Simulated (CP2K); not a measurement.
# NEXAFS of benzofuran from linear-response TDDFT, part 2 of 2

Where do the core excitations of benzofuran lie (C K edge), and which settings decide that?

CP2K 2026.2; core excitations of benzofuran by linear-response TDDFT with core-valence separation.

So far. Step 2 (Geometry): The optimisation converged. Bond lengths (Å): C1–C2 1.409, C1–C9 1.395, C2–C3 1.397, C3–C4 1.391, C4–O5 1.380, C4–C8 1.411, O5–C6 1.385, C6–C7 1.361, C7–C8 1.443, C8–C9 1.406, C–H 1.084 to 1.090.

## Step 4: GW2X correction, C K edge

Level of this step: core excitations by linear-response TDDFT with core-valence separation, all-electron GAPW, PBEh(45%), GW2X correction of the core level (CP2K).

Changed: GW2X switched on. The orbitals of the earlier run with this functional and basis are copied in, so most of the SCF is skipped.

File run.inp:

```
&GLOBAL
  PROJECT mol
  RUN_TYPE ENERGY
  PRINT_LEVEL LOW
  PREFERRED_DIAG_LIBRARY SCALAPACK
&END GLOBAL
&FORCE_EVAL
  &DFT
    BASIS_SET_FILE_NAME EMSL_BASIS_SETS
    POTENTIAL_FILE_NAME POTENTIAL
    AUTO_BASIS RI_XAS MEDIUM
    CHARGE 0
    &MGRID
      CUTOFF 300
      REL_CUTOFF 50
      NGRIDS 5
    &END MGRID
    &QS
      METHOD GAPW
    &END QS
    &POISSON
      PERIODIC NONE
      PSOLVER WAVELET
    &END POISSON
    &SCF
      SCF_GUESS RESTART
      EPS_SCF 1.0E-07
      MAX_SCF 60
    &END SCF
    &XC
      &XC_FUNCTIONAL
        &HYB_GGA_XC_PBEH
          _BETA 0.45
        &END HYB_GGA_XC_PBEH
      &END XC_FUNCTIONAL
      &HF
        FRACTION 0.45
        &MEMORY
          MAX_MEMORY 6000
        &END MEMORY
      &END HF
    &END XC
    &XAS_TDP
      &DONOR_STATES
        DEFINE_EXCITED BY_INDEX
        ATOM_LIST 1 2 3 4 6 7
        STATE_TYPES 1s 1s 1s 1s 1s 1s
        N_SEARCH 9
        LOCALIZE
      &END DONOR_STATES
      TAMM_DANCOFF T
      N_EXCITED 30
      GRID C 150 200
      &KERNEL
        RI_REGION 3
        &XC_FUNCTIONAL
          &HYB_GGA_XC_PBEH
            _BETA 0.45
          &END HYB_GGA_XC_PBEH
        &END XC_FUNCTIONAL
        &EXACT_EXCHANGE
          FRACTION 0.45
        &END EXACT_EXCHANGE
      &END KERNEL
      &GW2X
      &END GW2X
    &END XAS_TDP
    &LOCALIZE
    &END LOCALIZE
  &END DFT
  &SUBSYS
    &CELL
      ABC 15 15 15
      PERIODIC NONE
    &END CELL
    &TOPOLOGY
      &CENTER_COORDINATES
      &END CENTER_COORDINATES
    &END TOPOLOGY
    &COORD
      C    -1.898458   -0.768018   -0.038413
      C    -2.019461    0.622146    0.157009
      C    -0.893153    1.445771    0.225621
      C     0.339096    0.815459    0.090687
      O     1.570489    1.436767    0.126694
      C     2.504266    0.426706   -0.034901
      C     1.922143   -0.795492   -0.172145
      C     0.498671   -0.573918   -0.096727
      C    -0.651400   -1.379596   -0.164623
      H    -2.801429   -1.376086   -0.089584
      H    -3.009665    1.065026    0.260520
      H    -0.969168    2.520800    0.379055
      H     3.537419    0.754780   -0.027697
      H     2.442656   -1.737737   -0.304706
      H    -0.572005   -2.456608   -0.310791
    &END COORD
    &KIND C
      BASIS_SET aug-cc-pVDZ
      POTENTIAL ALL
    &END KIND
    &KIND O
      BASIS_SET aug-cc-pVDZ
      POTENTIAL ALL
    &END KIND
    &KIND H
      BASIS_SET aug-cc-pVDZ
      POTENTIAL ALL
    &END KIND
  &END SUBSYS
&END FORCE_EVAL
```

The run is started by

```bash
> OMP_NUM_THREADS=2 cp2k.psmp -i run.inp -o run.out
```

Numbers of over 12 decimals in the logs are rounded to 6 here.

What it wrote:

```text
 [... SCF ...]
 Total energy:                                              -383.305427
 [...]
  # Start of calculations for donor state of type 1s for atom   4 of kind C
    The following localized MO(s) have been associated with the donor state(s)
    based on the overlap with the components of a minimal STO basis:
                                             Spin   MO index     overlap(sum)
                                                1          3          0.97948
    The next best overlap for spin 1 is 0.00000 for MO with index    1
    Mulliken population analysis retricted to the associated MO(s) yields:
                                                  Spin  MO index     charge
                                                     1         3      0.978
    - GW2X correction for donor MO with spin  1 and MO index    3:
                             iteration                convergence (eV)
                                     1                       11.328835
                                     2                        2.284622
                                     3                        0.034661
                                     4                        0.000007
      Final GW2X shift for this donor MO (eV):   5.452286
    Calculations done:
    First singlet XAS excitation energy (eV):                288.632066
    Ionization potentials for XPS (GW2X):                    293.065964
  # Start of calculations for donor state of type 1s for atom   7 of kind C
    The following localized MO(s) have been associated with the donor state(s)
    based on the overlap with the components of a minimal STO basis:
                                             Spin   MO index     overlap(sum)
                                                1          7          0.97625
    The next best overlap for spin 1 is 0.00000 for MO with index    1
    Mulliken population analysis retricted to the associated MO(s) yields:
                                                  Spin  MO index     charge
                                                     1         7      0.974
    - GW2X correction for donor MO with spin  1 and MO index    7:
                             iteration                convergence (eV)
[...]
Final GW2X shift for this donor MO (eV):   5.892940
    Calculations done:
    First singlet XAS excitation energy (eV):                287.663639
    Ionization potentials for XPS (GW2X):                    292.097320
  # Computing the RI 3-center Exchange integrals for batch    2(/   3) of 2 atoms of kind: C
  # Start of calculations for donor state of type 1s for atom   3 of kind C
    The following localized MO(s) have been associated with the donor state(s)
    based on the overlap with the components of a minimal STO basis:
                                             Spin   MO index     overlap(sum)
[...]
The following localized MO(s) have been associated with the donor state(s)
    based on the overlap with the components of a minimal STO basis:
                                             Spin   MO index     overlap(sum)
[...]
The next best overlap for spin 1 is 0.00000 for MO with index    1
    Mulliken population analysis retricted to the associated MO(s) yields:
                                                  Spin  MO index     charge
[...]
- GW2X correction for donor MO with spin  1 and MO index    2:
                             iteration                convergence (eV)
[...]
Final GW2X shift for this donor MO (eV):   5.747989
    Calculations done:
    First singlet XAS excitation energy (eV):                288.322779
    Ionization potentials for XPS (GW2X):                    293.500243
  # Computing the RI 3-center Exchange integrals for batch    3(/   3) of 2 atoms of kind: C
  # Start of calculations for donor state of type 1s for atom   1 of kind C
    The following localized MO(s) have been associated with the donor state(s)
    based on the overlap with the components of a minimal STO basis:
                                             Spin   MO index     overlap(sum)
[...]
The next best overlap for spin 1 is 0.00000 for MO with index    1
    Mulliken population analysis retricted to the associated MO(s) yields:
                                                  Spin  MO index     charge
[...]
- GW2X correction for donor MO with spin  1 and MO index    9:
                             iteration                convergence (eV)
[...]
Final GW2X shift for this donor MO (eV):   5.696120
    Calculations done:
    First singlet XAS excitation energy (eV):                287.356053
    Ionization potentials for XPS (GW2X):                    291.770725
  # Start of calculations for donor state of type 1s for atom   2 of kind C
    The following localized MO(s) have been associated with the donor state(s)
    based on the overlap with the components of a minimal STO basis:
                                             Spin   MO index     overlap(sum)
                                                1          8          0.97661
    The next best overlap for spin 1 is 0.00000 for MO with index    1
    Mulliken population analysis retricted to the associated MO(s) yields:
                                                  Spin  MO index     charge
                                                     1         8      0.975
    - GW2X correction for donor MO with spin  1 and MO index    8:
                             iteration                convergence (eV)
[...]
3                        0.040085
                                     4                        0.000010
      Final GW2X shift for this donor MO (eV):   5.647749
    Calculations done:
    First singlet XAS excitation energy (eV):                287.125915
    Ionization potentials for XPS (GW2X):                    291.838631
  !===========================================================================!
  !     End of TDDFPT driven X-rays absorption spectroscopy calculations      !
  !===========================================================================!
 ENERGY| Total FORCE_EVAL ( QS ) energy [hartree]           -381.308015
```

Wall time 86 s (2 threads of Arm Neoverse V2, shared host); peak memory 4.3 GiB.

The closing ENERGY line (-381.308 Ha) differs from the SCF total energy (-383.305 Ha); it is printed after the GW2X step and isn't used here.

Against PBEh(45%) in aug-cc-pVDZ, the leading lines move by +5.70 eV (C1, to 287.36), +5.65 eV (C2, to 287.13), +5.79 eV (C3, to 287.27), +5.45 eV (C4, to 288.63), +5.75 eV (C6, to 288.32) and +5.89 eV (C7, to 287.66).

```tsv
atom	GW2X shift (eV)	core ionisation energy (eV)	leading line (eV)	term value (eV)
C1	5.70	291.77	287.36	4.41
C2	5.65	291.84	287.13	4.71
C3	5.79	292.04	287.27	4.77
C4	5.45	293.07	288.63	4.44
C6	5.75	293.50	288.32	5.18
C7	5.89	292.10	287.66	4.44
```

## Step 5: Another basis, C K edge

Changed: basis from aug-cc-pVDZ to 6-31G*.

File run.inp:

```
&GLOBAL
  PROJECT mol
  RUN_TYPE ENERGY
  PRINT_LEVEL LOW
  PREFERRED_DIAG_LIBRARY SCALAPACK
&END GLOBAL
&FORCE_EVAL
  &DFT
    BASIS_SET_FILE_NAME EMSL_BASIS_SETS
    POTENTIAL_FILE_NAME POTENTIAL
    AUTO_BASIS RI_XAS MEDIUM
    CHARGE 0
    &MGRID
      CUTOFF 300
      REL_CUTOFF 50
      NGRIDS 5
    &END MGRID
    &QS
      METHOD GAPW
    &END QS
    &POISSON
      PERIODIC NONE
      PSOLVER WAVELET
    &END POISSON
    &SCF
      SCF_GUESS ATOMIC
      EPS_SCF 1.0E-07
      MAX_SCF 60
    &END SCF
    &XC
      &XC_FUNCTIONAL
        &HYB_GGA_XC_PBEH
          _BETA 0.45
        &END HYB_GGA_XC_PBEH
      &END XC_FUNCTIONAL
      &HF
        FRACTION 0.45
        &MEMORY
          MAX_MEMORY 6000
        &END MEMORY
      &END HF
    &END XC
    &XAS_TDP
      &DONOR_STATES
        DEFINE_EXCITED BY_INDEX
        ATOM_LIST 1 2 3 4 6 7
        STATE_TYPES 1s 1s 1s 1s 1s 1s
        N_SEARCH 9
        LOCALIZE
      &END DONOR_STATES
      TAMM_DANCOFF T
      N_EXCITED 30
      GRID C 150 200
      &KERNEL
        RI_REGION 3
        &XC_FUNCTIONAL
          &HYB_GGA_XC_PBEH
            _BETA 0.45
          &END HYB_GGA_XC_PBEH
        &END XC_FUNCTIONAL
        &EXACT_EXCHANGE
          FRACTION 0.45
        &END EXACT_EXCHANGE
      &END KERNEL
    &END XAS_TDP
    &LOCALIZE
    &END LOCALIZE
  &END DFT
  &SUBSYS
    &CELL
      ABC 15 15 15
      PERIODIC NONE
    &END CELL
    &TOPOLOGY
      &CENTER_COORDINATES
      &END CENTER_COORDINATES
    &END TOPOLOGY
    &COORD
      C    -1.898458   -0.768018   -0.038413
      C    -2.019461    0.622146    0.157009
      C    -0.893153    1.445771    0.225621
      C     0.339096    0.815459    0.090687
      O     1.570489    1.436767    0.126694
      C     2.504266    0.426706   -0.034901
      C     1.922143   -0.795492   -0.172145
      C     0.498671   -0.573918   -0.096727
      C    -0.651400   -1.379596   -0.164623
      H    -2.801429   -1.376086   -0.089584
      H    -3.009665    1.065026    0.260520
      H    -0.969168    2.520800    0.379055
      H     3.537419    0.754780   -0.027697
      H     2.442656   -1.737737   -0.304706
      H    -0.572005   -2.456608   -0.310791
    &END COORD
    &KIND C
      BASIS_SET 6-31G*
      POTENTIAL ALL
    &END KIND
    &KIND O
      BASIS_SET 6-31G*
      POTENTIAL ALL
    &END KIND
    &KIND H
      BASIS_SET 6-31G*
      POTENTIAL ALL
    &END KIND
  &END SUBSYS
&END FORCE_EVAL
```

What it wrote:

```text
 [... SCF ...]
 Total energy:                                              -383.253633
 [...]
  # Start of calculations for donor state of type 1s for atom   4 of kind C
    The following localized MO(s) have been associated with the donor state(s)
    based on the overlap with the components of a minimal STO basis:
                                             Spin   MO index     overlap(sum)
                                                1          3          0.99809
[...]
Mulliken population analysis retricted to the associated MO(s) yields:
                                                  Spin  MO index     charge
                                                     1         7      0.998
    Calculations done:
    First singlet XAS excitation energy (eV):                281.523713
  !===========================================================================!
  !     End of TDDFPT driven X-rays absorption spectroscopy calculations      !
  !===========================================================================!
 ENERGY| Total FORCE_EVAL ( QS ) energy [hartree]           -383.253633
```

The job ended after 79 s (2 threads; peak memory 1.8 GiB; 2 min of CPU time).

Against PBEh(45%) in aug-cc-pVDZ, the leading lines move by +0.05 eV (C1, to 281.71), +0.04 eV (C2, to 281.52), +0.10 eV (C3, to 281.58), +0.08 eV (C4, to 283.26), 0.00 eV (C6, to 282.57) and +0.06 eV (C7, to 281.83). The next line of C1 over the strength cut lies 3.81 eV higher, against 2.53.

```tsv
atom	energy (eV)	states	strength, one atom
C1 (bonded to 2 C and H)	281.71	1	0.0508
	285.52	1	0.0256
	287.95	1	0.0043
	288.82	1	0.0107
C2 (bonded to 2 C and H)	281.52	1	0.0500
	283.68	1	0.0016
	285.59	1	0.0246
	286.38	1	0.0025
C3 (bonded to 2 C and H)	281.58	1	0.0479
	285.67	1	0.0253
	286.14	1	0.0033
	287.95	1	0.0030
C4 (bonded to 2 C and O)	283.26	1	0.0573
	286.84	1	0.0432
	289.11	1	0.0052
	289.90	1	0.0118
C6 (bonded to C, O and H)	282.57	1	0.0551
	286.78	1	0.0521
	287.07	1	0.0020
	287.43	1	0.0216
C7 (bonded to 2 C and H)	281.83	1	0.0416
	284.48	1	0.0110
	285.76	1	0.0285
	287.20	1	0.0140
```

## Step 6: The C K edge level by level

```tsv
level	exact exchange (%)	C1 (eV)	C2 (eV)	C3 (eV)	C4 (eV)	C6 (eV)	C7 (eV)
PBEh(45%)	45	281.66	281.48	281.48	283.18	282.57	281.77
PBEh(45%) + GW2X	45	287.36	287.13	287.27	288.63	288.32	287.66
```

Leading lines.

## Step 7: Summary of results

```json
{
 "C 1s ionisation energy, PBEh(45%) + GW2X": "C1 291.77, C2 291.84, C3 292.04, C4 293.07, C6 293.50 and C7 292.10 eV",
 "C K edge, leading lines, PBEh(45%) + GW2X": "C1 287.36 eV, C2 287.13 eV, C3 287.27 eV, C4 288.63 eV, C6 288.32 eV and C7 287.66 eV"
}
```

In words: At PBEh(45%) + GW2X the leading lines run from C2 (bonded to 2 C and H) to C4 (bonded to 2 C and O) over 1.50 eV. Lines are vertical, at one geometry, with no vibrational structure. GW2X ionisation energies and lines can be off by 1 to 2 eV either way, and a good line position may hide errors that cancel. These values hold no scalar relativity, about 0.1 eV for C 1s. Rydberg lines, and the discretised continuum above threshold, depend on the basis and the box.

[Banner, clock and machine lines of the logs are left out without a mark of their own.]

[Logs are printed without paths, hosts, clocks, repeated set-up lines and the standing remarks that a program may print on its own settings, such as how far it seeks lower states.]

[Hosts, paths, dates, database ids (printed as entryN), source tags and the programs' standing remarks are cut or masked in the printed files.]
